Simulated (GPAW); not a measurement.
**A GW chain in GPAW: WO2 (2H monolayer)**

How does a plane-wave GW calculation on WO2 (2H monolayer) run from the first input to the gap?

Method: LDA and many-body steps on it, plane waves, in GPAW 26.7.0.

### 1. The starting structure

The cell holds 3 atoms: 1 W and 2 O. Its edges and angles: a = 2.966 Å, b = 2.966 Å, c = 13.900 Å, α = 90.0°, β = 90.0°, γ = 120.0°. Vacuum lies along c.

The start is a generated structure, not a measured one. Spin-orbit coupling is left out unless a step names it.

### 2. Relaxation

This step: GPAW 26.7.0; DFT, LDA, plane waves, PAW.

Gaps follow bond lengths, so the structure is brought to rest first.

The input, run.py:

```python
import json
import numpy as np
from gpaw.mpi import world
from ase import Atoms
from ase.constraints import FixSymmetry
from ase.filters import FrechetCellFilter
from ase.optimize import BFGS
from gpaw import GPAW, PW, FermiDirac

atoms = Atoms(['W', 'O', 'O'],
    cell=[[2.9662069200, 0.0000000000, 0.0000000000],
      [-1.4831034600, 2.5688105456, 0.0000000000],
      [0.0000000000, 0.0000000000, 13.9000000000]],
    scaled_positions=[[0.3333333333, 0.6666666667, 0.5000000000],
      [0.6666666667, 0.3333333333, 0.6041776634],
      [0.6666666667, 0.3333333333, 0.3958223366]],
    pbc=(True, True, False))
atoms.set_constraint(FixSymmetry(atoms))
atoms.calc = GPAW(mode=PW(700),
    xc='LDA',
    kpts={'size': (9, 9, 1), 'gamma': True},
    occupations=FermiDirac(0.02),
    convergence={'density': 1e-5},
    txt='relax.txt')
steps = []
opt = BFGS(FrechetCellFilter(atoms, mask=[1, 1, 0, 0, 0, 1]), logfile='bfgs.log')
opt.attach(lambda: steps.append([atoms.get_potential_energy(), atoms.cell[:], atoms.positions.copy(), atoms.get_forces()]))
converged = opt.run(fmax=0.03, steps=50)
res = {'converged': bool(converged), 'steps': steps, 'cell': atoms.cell[:], 'frac': atoms.get_scaled_positions()}

if world.rank == 0:
    with open('result.json', 'w') as f:
        json.dump(res, f, default=lambda x: x.tolist())
```

On the command line:

```sh
mpirun -n 8 gpaw python run.py
```

Log:

```text
Step     Time          Energy          fmax
BFGS:    0       -28.537328        5.402868
BFGS:    1       -29.648443        4.297581
BFGS:    2       -30.789381        1.448980
[...]
BFGS:    6       -30.851046        0.070689
BFGS:    7       -30.851048        0.016398
```

Run time: 33 s. Hardware: 8 MPI ranks of Arm Neoverse V1, shared host; peak memory 1.6 GiB; 4.3 min of CPU time.

Step by step:

```csv
step,energy less that of the first step (eV),largest force (eV/Å)
1,0.0000,5.4029
2,-1.1111,4.2976
3,-2.2521,1.4490
4,-2.3056,0.2862
5,-2.3128,0.0818
6,-2.3135,0.1202
7,-2.3137,0.0707
8,-2.3137,0.0164
```

The atoms that moved most (Å):

```csv
atom,dx,dy,dz,length
O2,0.000,0.000,-0.235,0.235
O3,0.000,0.000,0.235,0.235
```

The relaxed structure:

```xyz
3
Lattice="2.7825 0.0000 0.0000 -1.3912 2.4097 0.0000 0.0000 0.0000 13.9000" Properties=species:S:1:pos:R:3
W     0.0000    1.6065    6.9500
O     1.3912    0.8032    8.1628
O     1.3912    0.8032    5.7372
```

### 3. Ground state

The ground-state density comes first.

The input, run.py:

```python
import json
import numpy as np
from gpaw.mpi import world
from ase import Atoms
from gpaw import GPAW, PW, FermiDirac

atoms = Atoms(['W', 'O', 'O'],
    cell=[[2.7824673376, 0.0000000000, 0.0000000000],
      [-1.3912336688, 2.4096873996, 0.0000000000],
      [0.0000000000, 0.0000000000, 13.9000000000]],
    scaled_positions=[[0.3333333333, 0.6666666667, 0.5000000000],
      [0.6666666667, 0.3333333333, 0.5872482607],
      [0.6666666667, 0.3333333333, 0.4127517393]],
    pbc=(True, True, False))
calc = GPAW(mode=PW(600),
    xc='LDA',
    kpts={'size': (15, 15, 1), 'gamma': True},
    occupations=FermiDirac(0.001),
    nbands=-7,
    convergence={'density': 1e-6, 'bands': -3},
    maxiter=100,
    txt='gs.txt')
atoms.calc = calc
res = {'energy': atoms.get_potential_energy()}
kpts = calc.get_ibz_k_points()
res['kpts'] = kpts
res['eigenvalues'] = [calc.get_eigenvalues(kpt=k) for k in range(len(kpts))]
res['n_electrons'] = calc.get_number_of_electrons()
calc.write('gs.gpw')

if world.rank == 0:
    with open('result.json', 'w') as f:
        json.dump(res, f, default=lambda x: x.tolist())
```

On the command line:

```sh
mpirun -n 8 gpaw python run.py
```

Log:

```text
__  _  _
 | _ |_)|_||  |
 |__||  | ||/\| - 26.7.0

Input parameters:
  mode=PW(ecut=600.0),
  convergence={'density': 1e-06, 'bands': -3},
  kpts=MonkhorstPack(size=(15, 15, 1), gamma=True),
  maxiter=100,
  nbands=-7,
  occupations=Occupations(name='fermi-dirac', width=0.001, fixmagmom=False),
  xc=XC(name='LDA')
  [... matrices ...]
Diagonalizing LCAO Hamiltonian
Converting LCAO to pw mode

          O
        W

          O

Atoms  # Å, Bohr magnetons
|   | symbol |         x |        y |        z |    initial magnetic moments |
| 0 |      W | -0.000000 | 1.606458 | 6.950000 | ( 0.0000,  0.0000,  0.0000) |
| 1 |      O |  1.391234 | 0.803229 | 8.162751 | ( 0.0000,  0.0000,  0.0000) |
| 2 |      O |  1.391234 | 0.803229 | 5.737249 | ( 0.0000,  0.0000,  0.0000) |

Unit cell  # Å
| periodic |         x |        y |         z |   lengths |     angles |
|      yes |  2.782467 | 0.000000 |  0.000000 |  2.782467 |  90.000000 |
|      yes | -1.391234 | 2.409687 |  0.000000 |  2.782467 |  90.000000 |
|       no |  0.000000 | 0.000000 | 13.900000 | 13.900000 | 120.000000 |

Number of symmetries: 12
Symmetry operations  # r_c * U_cc + t_c -> r_c
|    | kind |            matrix            |
|  0 |  σ   |  1, 1, 0,  0,-1, 0,  0, 0, 1 |
|  1 |  C2  |  1, 1, 0,  0,-1, 0,  0, 0,-1 |
|  2 |  E   |  1, 0, 0,  0, 1, 0,  0, 0, 1 |
|  3 |  σ   |  1, 0, 0,  0, 1, 0,  0, 0,-1 |
|  4 |  C3  |  0, 1, 0, -1,-1, 0,  0, 0, 1 |
|  5 |  S3  |  0, 1, 0, -1,-1, 0,  0, 0,-1 |
|  6 |  σ   |  0,-1, 0, -1, 0, 0,  0, 0, 1 |
|  7 |  C2  |  0,-1, 0, -1, 0, 0,  0, 0,-1 |
|  8 |  σ   | -1, 0, 0,  1, 1, 0,  0, 0, 1 |
|  9 |  C2  | -1, 0, 0,  1, 1, 0,  0, 0,-1 |
| 10 |  C3  | -1,-1, 0,  1, 0, 0,  0, 0, 1 |
| 11 |  S3  | -1,-1, 0,  1, 0, 0,  0, 0,-1 |

BZ-sampling:
  Number of BZ points: 225
  Number of IBZ points: 27

  Monkhorst-Pack size: [15, 15, 1]
  Monkhorst-Pack shift: [0, 0, 0]

K-points  # in reciprocal-cell coordinates
|     |                                coordinates |     weight |
|   0 | (  0.00000000,   0.00000000,   0.00000000) | 0.00444444 |
|   1 | (  0.06666667,   0.00000000,   0.00000000) | 0.02666667 |
|   2 | (  0.13333333,  -0.06666667,   0.00000000) | 0.02666667 |
|   3 | (  0.13333333,   0.00000000,   0.00000000) | 0.02666667 |
|   4 | (  0.20000000,  -0.06666667,   0.00000000) | 0.05333333 |
|   5 | (  0.20000000,   0.00000000,   0.00000000) | 0.02666667 |
|   6 | (  0.26666667,  -0.13333333,   0.00000000) | 0.02666667 |
|   7 | (  0.26666667,  -0.06666667,   0.00000000) | 0.05333333 |
|   8 | (  0.26666667,   0.00000000,   0.00000000) | 0.02666667 |
|   9 | (  0.33333333,  -0.13333333,   0.00000000) | 0.05333333 |
| ... |                                            |            |
|  26 | (  0.46666667,   0.46666667,   0.00000000) | 0.02666667 |

Plane wave coefficients: 3163
Cutoff: 600.0 eV

Spin-components: 1 (collinear spins)
Bands:           20
Projectors:      16
Spin-degeneracy: 2
Datatype:        complex128

  Storage: CPU
  Wave functions: 27_328_320 bytes (3_416_040 per core)
  Projectors: 31_427_568 bytes (3_928_446 per core)
  [... matrices ...]
Parallelization:
  kpt:    4
  domain: 2
  band:   1

Density:
  Valence electrons: 26.0
  Components: 1
  Grid points: [16 16 80]
  Charge: 0.0  # |e|

Potential:
  Grid points: [16 16 80]

species:
  W:
    name:    Tungsten
    Z:       74.0
    valence: 14
    core:    60
    charge:  0.0  # [|e|]
    compensation charges:
      type: gauss
      rc: 0.40  # [Å]
      lmax: 2
    cutoffs:
      filter: 2.36  # [Å]
      core: 3.02  # [Å]
    projectors
    | kind |    occ | energy [eV] | rcut [Å] |
    |   5s |  2.000 |     -79.053 |    1.344 |
    |   6s |  2.000 |      -5.886 |    1.344 |
    |   5p |  6.000 |     -43.417 |    1.355 |
    |   6p |  0.000 |      -1.469 |    1.355 |
    |   5d |  4.000 |      -4.693 |    1.228 |
    |    d |        |      22.518 |    1.228 |

    Using partial waves for W as LCAO basis

  O:
    name:    Oxygen
    Z:       8.0
    valence: 6
    core:    2
    charge:  0.0  # [|e|]
    compensation charges:
      type: gauss
      rc: 0.21  # [Å]
      lmax: 2
    cutoffs:
      filter: 1.17  # [Å]
      core: 0.83  # [Å]
    projectors
    | kind |    occ | energy [eV] | rcut [Å] |
    |   2s |  2.000 |     -23.752 |    0.688 |
    |   2p |  4.000 |      -9.195 |    0.598 |
    |    s |        |       3.459 |    0.688 |
    |    p |        |      18.016 |    0.598 |
    |    d |        |       0.000 |    0.619 |

    Using partial waves for O as LCAO basis

Reference energy: -442571.922350  # eV

eigensolver:
  PPCG
  Converge bands: -3
  niter=2

density mixing:
  MSR1-Mixer
  Pratt-step length: 0.05
  Maximum mixing coefficient: 0.75
  Old densities: 10
  SVD Regularization: 0.005
  Good broyden scale: 1.0
  Trust region scale: 1.0
  Backstep threshold: 4.0
  History deletion threshold: 6.0
  Fourier metric: weight=20.0, sigma=0.015

occupation numbers:
  Fermi-Dirac:
    width: 0.0010  # eV

poisson solver:
  ecut: 4800.0  # eV

xc functional:
  name: None

Initialization done in: 1.166 s

convergence criteria:
- Maximum integral of absolute [dens]ity change: 1e-06 electrons / valence electron
- Maximum [total energy] change in last 3 cyles: 0.0005 eV / valence electron
- Maximum integral of absolute [eigenst]ate change: 4e-08 eV^2 / valence electron
maximum number of iterations: 100

SCF iterations
|iter     |     time |      energy | eigst |  dens |
|iter:   1|  |  -33.176926 | +0.46 |       |
|iter:   2|  |  -32.366195 | -1.21 | -0.92 |
|iter:   3|  |  -30.749714 | -0.47 | -0.99 |
|iter:   4|  |  -30.712924 | -2.08 | -1.58 |
|iter:   5|  |  -30.703587 | -2.61 | -1.78 |
|iter:   6|  |  -30.703076c| -3.49 | -2.39 |
|iter:   7|  |  -30.703086c| -4.55 | -3.14 |
|iter:   8|  |  -30.703087c| -5.19 | -3.77 |
|iter:   9|  |  -30.703087c| -5.76 | -4.66 |
|iter:  10|  |  -30.703087c| -6.32 | -5.15 |
|iter:  11|  |  -30.703087c| -6.80 | -5.81 |
|iter:  12|  |  -30.703087c| -7.28 | -6.51c|
|iter:  13|  |  -30.703087c| -7.61c| -7.11c|

Converged in 13 steps
SCF loop duration: 4.760 s (0.366 s/step)
Energy contributions relative to reference atoms: (reference = -442571.922350)
  [... matrices ...]
Energy contributions:
  Kinetic:          30.078767
  Coulomb:         -32.856303
  Zero:              0.201339
  External:          0.000000
  Xc:              -28.126890
  Entropy:          -0.000000
  Spinorbit:         0.000000
  ----------------------------
  Free energy:     -30.703087
  Extrapolated:    -30.703087

dipole moment: (-2.791098, 1.611445, 0.000017)  # |e|*Ang

Fermi level: -0.135
Eigenvalues  # (at kpt = [0.000, 0.000, 0.000])
| band index |      eig [eV] | occ [0-2] |
|          0 |       -76.338 |     2.000 |
|        ... |               |           |
|          5 |       -19.979 |     2.000 |
|          6 |        -9.658 |     2.000 |
|          7 |        -7.366 |     2.000 |
|          8 |        -7.366 |     2.000 |
|          9 |        -5.823 |     2.000 |
|         10 |        -5.823 |     2.000 |
|         11 |        -4.824 |     2.000 |
|         12 |        -1.060 |     2.000 |
|         13 |         0.973 |     0.000 |
|         14 |         0.974 |     0.000 |
|         15 |         1.981 |     0.000 |
|         16 |         1.981 |     0.000 |
|         17 |         2.061 |     0.000 |
|         18 |         5.118 |     0.000 |
|         19 |         5.300 |     0.000 |

Gap: 1.448 eV
Transition (v -> c):
  (s=0, k=0, n=12, [0.00, 0.00, 0.00]) -> (s=0, k=12, n=13, [0.33, 0.33, 0.00])
Direct/indirect transitions are different
Direct gap: 2.034 eV
Transition at: (s=0, k=0, n=12, [0.00, 0.00, 0.00])
vacuum-level: 5.488  # V
# Writing to gs.gpw (mode='')
  [... matrices ...]
```

It took 8 s on 8 MPI ranks; peak memory 1.3 GiB; 60 s of CPU time.

Numbers from this step:

| Item | Value |
| --- | --- |
| total energy | -30.70 eV |
| gap | 1.448 eV |
| k of the valence top | 0, 0, 0 |
| k of the conduction bottom | 0.3333, 0.3333, 0 |
| least direct gap | 2.034 eV |

The gap is indirect, with the least direct gap 0.59 eV higher.

### 4. Empty states on the mesh, 9×9×1 mesh, 161 bands

The sums over transitions need many empty states on a uniform mesh; this step solves for them.

The input, run.py:

```python
import json
import numpy as np
from gpaw.mpi import world
from gpaw import GPAW

calc = GPAW('gs.gpw').fixed_density(kpts={'size': (9, 9, 1), 'gamma': True},
    nbands=187,
    convergence={'bands': 161},
    txt='nscf.txt')
calc.write('full.gpw', mode='all')
res = {}
kpts = calc.get_ibz_k_points()
res['kpts'] = kpts
res['eigenvalues'] = [calc.get_eigenvalues(kpt=k) for k in range(len(kpts))]
res['n_electrons'] = calc.get_number_of_electrons()

if world.rank == 0:
    with open('result.json', 'w') as f:
        json.dump(res, f, default=lambda x: x.tolist())
```

On the command line:

```sh
mpirun -n 8 gpaw python run.py
```

Log:

```text
Diagonalizing LCAO Hamiltonian
Converting LCAO to pw mode
convergence criteria:
- Maximum integral of absolute [eigenst]ate change: 4e-08 eV^2 / valence electron
maximum number of iterations: 100

SCF iterations
|iter     |     time |      energy | eigst |  dens |
|iter:   1|  |             | +4.40 |       |
|iter:   2|  |             | +3.17 |       |
|iter:   3|  |             | +2.03 |       |
[...]
|iter:  14|  |             | -6.43 |       |
|iter:  15|  |             | -7.03 |       |
|iter:  16|  |             | -7.40c|       |
SCF steps: 16
  __  _  _
 | _ |_)|_||  |
 |__||  | ||/\| - 26.7.0

Input parameters:
  mode=PW(ecut=600.0),
  convergence={'bands': 161},
  gpts=array([16, 16, 80]),
  kpts=MonkhorstPack(size=(9, 9, 1), gamma=True),
  maxiter=100,
  nbands=187,
  occupations=Occupations(name='fermi-dirac', width=0.001, fixmagmom=False),
  parallel={},
  xc=XC(name='LDA')
# Writing to full.gpw (mode='all')
  [... matrices ...]

timing:  # [seconds]
  Total: 0.115  # ━━━━━━━━━━━━━━━━━━━━━━━━━━━━━━━━━━━━━━━━━━━━━━━━━━━━━━━━━━━
```

Wall time 34 s (8 MPI ranks); peak memory 1.5 GiB.

Numbers from this step:

* gap: 1.448 eV
* k of the valence top: 0, 0, 0
* k of the conduction bottom: 0.3333, 0.3333, 0
* least direct gap: 2.034 eV
* k points computed: 12
* lowest point of the top converged band, above the valence top: 75.8745 eV

On this mesh the gap is 1.448 eV.

[end of part 1 of 2]

[Paths, hosts, dates, memory and timing lines, banners, echoed tables and standing remarks are left out of the program output.]

[Logs are printed without paths, hosts, clocks, repeated set-up lines and the standing remarks that a program may print on its own settings, such as how far it seeks lower states.]

[Runs of the session that timed out or met a known fault of the program may be left out.]

[Hosts, paths, dates, database ids (printed as entryN), source tags and the programs' standing remarks are cut or masked in the printed files.]
